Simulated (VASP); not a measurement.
# Valence levels at Γ in a (110) silicon layer under biaxial compression, from deformation potentials of (001) and (111) layers

Holes in a strained silicon channel occupy the top of the valence band, which lies at Γ although the gap is indirect. Strain splits the levels there and selects the orbitals from which the top one is built, and this bears on the hole masses along the channel. For a layer strained in the (110) plane, both shear deformation potentials, $b$ and $d$, enter. We take $b$ from (001) layers and $d$ from (111) layers, and ask how the levels split at −1.0 % in-plane strain and which p orbital dominates the top one.

## Strain acting on three p orbitals

Let $\varepsilon_\parallel$ be the strain in the plane, $\varepsilon_\perp$ that along the normal $\mathbf n$, and $\delta=\varepsilon_\perp-\varepsilon_\parallel$. Then

$$\varepsilon_{ij}=\varepsilon_\parallel\delta_{ij}+\delta\,n_in_j ,$$

where $\delta_{ij}$ is the unit matrix. For $\mathbf n=(1,1,0)/\sqrt2$ in cube axes,

$$\varepsilon_{zz}=\varepsilon_\parallel,\qquad \varepsilon_{xx}=\varepsilon_{yy}=\tfrac12(\varepsilon_\perp+\varepsilon_\parallel),\qquad \varepsilon_{xy}=\tfrac12\delta .$$

The starting point is the orbital Hamiltonian of Pikus and Bir, linear in strain. Its hydrostatic term moves all levels alike and is dropped. The rest is

$$H_{zz}=2b\left[\varepsilon_{zz}-\tfrac12(\varepsilon_{xx}+\varepsilon_{yy})\right],\qquad H_{xy}=\sqrt3\,d\,\varepsilon_{xy},$$

and cyclic permutations. For the (110) layer this gives

$$H_{zz}=-b\delta,\qquad H_{xx}=H_{yy}=\tfrac12b\delta,\qquad H_{xy}=\tfrac{\sqrt3}{2}d\delta .$$

The sum and difference of the $x$ and $y$ orbitals point along [110] and [1−10] and make the matrix diagonal:

$$E_{001}=-b\delta,\qquad E_{110}=\tfrac12(b+\sqrt3d)\delta,\qquad E_{1\bar10}=\tfrac12(b-\sqrt3d)\delta .$$

The three shifts sum to zero. In an isotropic crystal, $d=\sqrt3b$, the two in-plane orbitals would shift alike.

## Adding spin-orbit coupling

We take the coupling as that of the unstrained crystal, $(\Delta_0/3)\,\mathbf L\cdot\boldsymbol\sigma$, with $\mathbf L$ in units of $\hbar$. Number the axes [1−10], [110], [001] as 1, 2, 3, a right-handed set, and use the states $|u_j\rangle=|p_j\rangle\,\sigma_j\chi$ with a fixed spinor $\chi$. Since $\langle p_j|L_a|p_k\rangle=-i\epsilon_{ajk}$,

$$\langle u_1|\mathbf L\cdot\boldsymbol\sigma|u_2\rangle=-i\,\chi^\dagger\sigma_1\sigma_3\sigma_2\chi=(-i)(-i)=-1 ,$$

and every other pair gives the same. The three states are not coupled to those built on the opposite spinor, so each level is twofold. With $t=\Delta_0/3$,

$$H=\begin{pmatrix}E_1&-t&-t\\-t&E_2&-t\\-t&-t&E_3\end{pmatrix}.$$

Without strain the eigenvalues are $t,\,t,\,-2t$, which are separated by $3t=\Delta_0$, as they must be.

Expanding the determinant gives

$$\lambda^3-(E_1+E_2+E_3)\lambda^2+c_1\lambda-c_0=0,$$

$$c_1=E_1E_2+E_1E_3+E_2E_3-3t^2,$$

$$c_0=E_1E_2E_3-t^2(E_1+E_2+E_3)-2t^3 .$$

The quadratic term vanishes with the sum of the shifts. Put $\lambda=p\cos\theta$ with $p=2\sqrt{-c_1/3}$, so that $c_1=-3p^2/4$. The cubic becomes

$$p^3\left(\cos^3\theta-\tfrac34\cos\theta\right)=\tfrac14p^3\cos3\theta=c_0 ,$$

and its three real roots, in falling order, are

$$\lambda_k=p\cos\left(\varphi-\tfrac{2\pi k}{3}\right),\qquad \varphi=\tfrac13\arccos\frac{4c_0}{p^3},\qquad k=0,1,2 .$$

For the eigenvector $v$, each row of $(H-\lambda)v=0$ reads $(\lambda-E_i-t)v_i=-t\sum_jv_j$. The share of orbital $i$ is therefore proportional to $1/(\lambda-E_i-t)^2$.

## How (001) and (111) layers give b and d

In a (001) layer the orbital along the normal shifts by $\delta E=2b\delta$ and the two in-plane orbitals by $-\delta E/2$. In a (111) layer the diagonal strain terms vanish and every off-diagonal element is $d\delta/\sqrt3$. The orbital along the normal then shifts by $\delta E=2d\delta/\sqrt3$ and the other two again by $-\delta E/2$.

In both cases the antisymmetric combination of the two in-plane states $|u_j\rangle$ is an eigenstate, the heavy-hole level. Measured from the mean of the three levels, it lies at

$$h=\frac{\Delta_0}{3}-\frac{\delta E}{2}.$$

The other two levels are the roots of

$$f(\lambda)=(\lambda+\delta E/2+t)(\lambda-\delta E)-2t^2 ,$$

and $f(h)=-3t\,\delta E$. For $\delta E<0$ the heavy-hole level lies above both roots; for $\delta E>0$ it lies between them. With $b$ and $d$ negative, as in silicon, it is the top level under in-plane compression and the second under tension.

Subtracting rows of opposite strain removes $\Delta_0$:

$$b=-\frac{\Delta h}{\Delta\delta},\qquad d=-\sqrt3\,\frac{\Delta h}{\Delta\delta}.$$

## The numbers for silicon

| quantity | symbol | value | unit | origin |
| --- | --- | --- | --- | --- |
| spin-orbit splitting of the unstrained crystal | $\Delta_0$ | 0.04770 | eV | computed [1] |
| strain along the normal [110] of the case to be predicted | $\varepsilon_\perp^*$ | 0.5640 | % | computed [2] |
| imposed in-plane strain of the case to be predicted | $\varepsilon_\parallel^*$ | −1 | % | imposed in the run |

[1] Computed: VASP 6.6.1, plane waves and PAW, r2SCAN with spin-orbit coupling, on cells and atoms relaxed with LDA.

[2] Computed: VASP 6.6.1, plane waves and PAW, LDA, atoms relaxed at each strain.

All levels were computed with r2SCAN and spin-orbit coupling on cells relaxed with LDA. Depths $v_2$ and $v_3$ are counted downward from the top level, so the mean lies $(v_2+v_3)/3$ below the top.

Biaxial (001) rows: depth of the second and third valence levels at Γ below the top; δ = ε⊥ − ε∥ (computed: VASP 6.6.1, plane waves and PAW, r2SCAN with spin-orbit coupling, on cells and atoms relaxed with LDA; strains from the relaxation):

| ε∥ (%) | ε⊥ (%) | δ (%) | v₂ (eV) | v₃ (eV) |
| --- | --- | --- | --- | --- |
| −1.0 | 0.800 | 1.800 | 0.0279 | 0.1598 |
| 1.0 | −0.799 | −1.799 | 0.1196 | 0.1545 |

For the compressed and stretched (001) rows,

$$h^{(c)}_{001}=\frac{0.0279+0.1598}{3}=0.06257\ \text{eV},$$

$$h^{(t)}_{001}=\frac{0.1196+0.1545}{3}-0.1196=-0.02823\ \text{eV}.$$

The factor 100 converts strain from per cent:

$$b=-100\times\frac{0.06257+0.02823}{1.800+1.799}=-2.523\ \text{eV}.$$

Biaxial (111) rows: depth of the second and third valence levels at Γ below the top; δ = ε⊥ − ε∥ (computed: VASP 6.6.1, plane waves and PAW, r2SCAN with spin-orbit coupling, on cells and atoms relaxed with LDA; strains from the relaxation):

| ε∥ (%) | ε⊥ (%) | δ (%) | v₂ (eV) | v₃ (eV) |
| --- | --- | --- | --- | --- |
| −1.0 | 0.474 | 1.474 | 0.0287 | 0.1783 |
| 1.0 | −0.450 | −1.450 | 0.1246 | 0.1592 |

The (111) rows give, in the same way,

$$h^{(c)}_{111}=\frac{0.0287+0.1783}{3}=0.06900\ \text{eV},$$

$$h^{(t)}_{111}=\frac{0.1246+0.1592}{3}-0.1246=-0.03000\ \text{eV},$$

$$d=-100\sqrt3\times\frac{0.06900+0.03000}{1.474+1.450}=-5.864\ \text{eV}.$$

For the (110) layer, $\delta^*=0.5640-(-1.000)=1.564$ %, and the orbital shifts are

$$E_{001}=2.523\times0.01564=0.03946\ \text{eV},$$

$$E_{110}=\tfrac12(-2.523-\sqrt3\times5.864)\times0.01564=-0.09916\ \text{eV},$$

$$E_{1\bar10}=\tfrac12(-2.523+\sqrt3\times5.864)\times0.01564=0.05970\ \text{eV}.$$

The spin-orbit element is $t=0.04770/3=0.01590$ eV. The coefficients of the cubic follow:

$$c_1=-0.003913+0.002356-0.005920-3\times0.01590^2=-0.008235\ \text{eV}^2,$$

$$c_0=-2.336\times10^{-4}-2\times0.01590^3=-2.416\times10^{-4}\ \text{eV}^3 .$$

Then

$$p=2\sqrt{0.008235/3}=0.1048\ \text{eV},$$

$$\varphi=\tfrac13\arccos\frac{4\times(-2.416\times10^{-4})}{0.1048^3}=0.8558\ \text{rad},$$

and the levels, measured from their mean, are

$$\lambda_0=0.1048\cos(0.8558)=0.06871\ \text{eV},$$

$$\lambda_1=0.1048\cos(0.8558-2\pi/3)=0.03418\ \text{eV},$$

$$\lambda_2=0.1048\cos(0.8558-4\pi/3)=-0.1029\ \text{eV}.$$

They sum to zero within rounding. The depths below the top are

$$v_2^*=0.06871-0.03418=0.0345\ \text{eV},$$

$$v_3^*=0.06871+0.1029=0.1716\ \text{eV}.$$

For the make-up of the top level, the weights before normalization are

$$w_{001}=\frac1{(0.06871-0.03946-0.01590)^2},$$

$$w_{110}=\frac1{(0.06871+0.09916-0.01590)^2},$$

$$w_{1\bar10}=\frac1{(0.06871-0.05970-0.01590)^2}.$$

Dividing each by their sum gives the shares.

Shares of the three p orbitals in the top level (squared components of the eigenvector, each proportional to 1/(λ₀ − E_i − t)²) (arithmetic):

| orbital | share |
| --- | --- |
| [001] | 0.21 |
| [110] | 0.00 |
| [1−10] | 0.79 |

The orbital along [1−10] dominates. The two in-plane orbitals are only $0.05970-0.03946=0.02024$ eV apart, little more than $t$, so spin-orbit coupling still mixes a fifth of [001] into the top level.

| step | symbol | value | unit |
| --- | --- | --- | --- |
| heavy-hole level above the mean of the three levels, compressed (001) row (it is the top level) | $h^{(c)}_{001}$ | 0.06257 | eV |
| the same, stretched (001) row (it is the second level) | $h^{(t)}_{001}$ | −0.02823 | eV |
| shear deformation potential b | $b$ | −2.523 | eV |
| heavy-hole level above the mean of the three levels, compressed (111) row (it is the top level) | $h^{(c)}_{111}$ | 0.06900 | eV |
| the same, stretched (111) row (it is the second level) | $h^{(t)}_{111}$ | −0.03000 | eV |
| shear deformation potential d | $d$ | −5.864 | eV |
| shear measure of the (110) layer | $\delta^*$ | 1.564 | % |
| shift of the p orbital along [001] | $E_{001}$ | 0.03946 | eV |
| shift of the p orbital along the normal [110] | $E_{110}$ | −0.09916 | eV |
| shift of the p orbital along [1−10] | $E_{1\bar10}$ | 0.05970 | eV |
| size of the spin-orbit coupling; the matrix element between any two of the three orbitals is −t | $t$ | 0.01590 | eV |
| coefficient of λ in the secular cubic | $c_1$ | −0.008235 | eV² |
| constant term of the cubic, the determinant | $c_0$ | −2.416×10⁻⁴ | eV³ |
| amplitude of the trigonometric solution (the three shifts sum to zero) | $p$ | 0.1048 | eV |
| angle | $\varphi$ | 0.8558 | rad |
| top level, from the mean | $\lambda_0$ | 0.06871 | eV |
| second level, from the mean | $\lambda_1$ | 0.03418 | eV |
| third level, from the mean | $\lambda_2$ | −0.1029 | eV |
| depth of the second level | $v_2^*$ | 0.0345 | eV |
| depth of the third level | $v_3^*$ | 0.1716 | eV |

## Against the full calculation of the layer

| quantity | model | reference value | unit | model less reference |
| --- | --- | --- | --- | --- |
| depth of the second valence level | 0.0345 | 0.0380 (a) | eV | −0.0035 (−9.2 %) |
| depth of the third valence level | 0.1716 | 0.1743 (a) | eV | −0.0027 (−1.5 %) |

(a) Full calculation of the (110) layer, as in [1].

The reference is a calculation at the same level of theory, not a measurement. Only the two strains of the (110) layer entered the prediction, so the comparison tests the tensor form and its linearity. Both depths come out too small, the second level by 0.0035 eV and the third by 0.0027 eV.

The source rows show that linearity is already imperfect at this strain. Subtracting $t$ from the (111) heavy-hole levels leaves strain shifts of 0.05310 eV under compression and −0.04590 eV under tension, although the two values of $\delta$ are nearly equal in size. The averaged $d$ is thus about 6 % too weak for the compressed side; the same check on the (001) rows gives about 3 % for $b$.

The effect on the (110) layer can be argued from the orbital shares, since each level follows an orbital's shift in proportion to its share. A 6 % stronger $d$ raises [1−10] and lowers [110] by about 5 meV each. This widens the upper splitting by about 3 meV, of which the stronger $b$ takes back somewhat less than 1 meV. Taken alone, this would account for more than half of the miss in the second level.

The same correction would deepen the third level by about 9 meV, well past the reference. Second-order strain terms therefore do not carry over to the (110) layer as a mere change of $b$ and $d$, and the 1.5 % agreement for the third level is better than the linear law can promise.

## Where the formula holds

- **Strain.** The law needs shifts small beside the distance to other bands at Γ, and strains small enough for linear response. At 1 % the errors are a few meV; at larger strain, second-order terms or a full calculation of the layer must take over. The change of $\Delta_0$ with volume is also neglected.
- **Coupling.** The ratio of strain shift to $\Delta_0$ may have any value, because the cubic treats both together. Weak strain leads back to the spin-orbit levels of the unstrained crystal, strong strain to nearly pure p orbitals.
- **Temperature and doping.** The result describes a static lattice at Γ. At room temperature the thermal energy, about 0.03 eV, is comparable with the upper splitting, so holes occupy both upper levels. Their transport, and that of heavily doped layers, requires the bands away from Γ, for instance from a k·p Hamiltonian with the same strain terms.
- **Size.** In films a few nanometres thick, confinement shifts become comparable with the upper splitting and can change the orbital mixture. Strain and confinement must then be solved together.

Measured cost of this study's runs, whether or not they are used above (VASP, Si, 2 atoms, cutoff 450 eV), on shared hosts:

| run | level | k-mesh | hardware | runs | wall time |
| --- | --- | --- | --- | --- | --- |
| cell relaxation | LDA | 10×10×10 | 8 MPI ranks of Intel Xeon 6975P-C (Granite Rapids) | 4 | 1.6 to 3.4 s each |
| relaxation of atoms | LDA | 10×10×10 | 2 MPI ranks of Intel Xeon 6975P-C (Granite Rapids) | 30 | 3.2 to 17 s each |
| SCF and bands | r2SCAN, spin-orbit | 8×8×8 | 2 MPI ranks of Intel Xeon 6975P-C (Granite Rapids) | 17 | 86 s to 3.3 min each |
| cell relaxation | LDA | 10×10×10 | 8 MPI ranks of AMD EPYC 7R43 (Zen 3) | 2 | 3.2 to 5 s each |
| relaxation of atoms | LDA | 10×10×10 | 2 MPI ranks of AMD EPYC 7R43 (Zen 3) | 17 | 7.4 to 34 s each |
| SCF and bands | r2SCAN, spin-orbit | 8×8×8 | 2 MPI ranks of AMD EPYC 7R43 (Zen 3) | 9 | 4.1 to 7.6 min each |
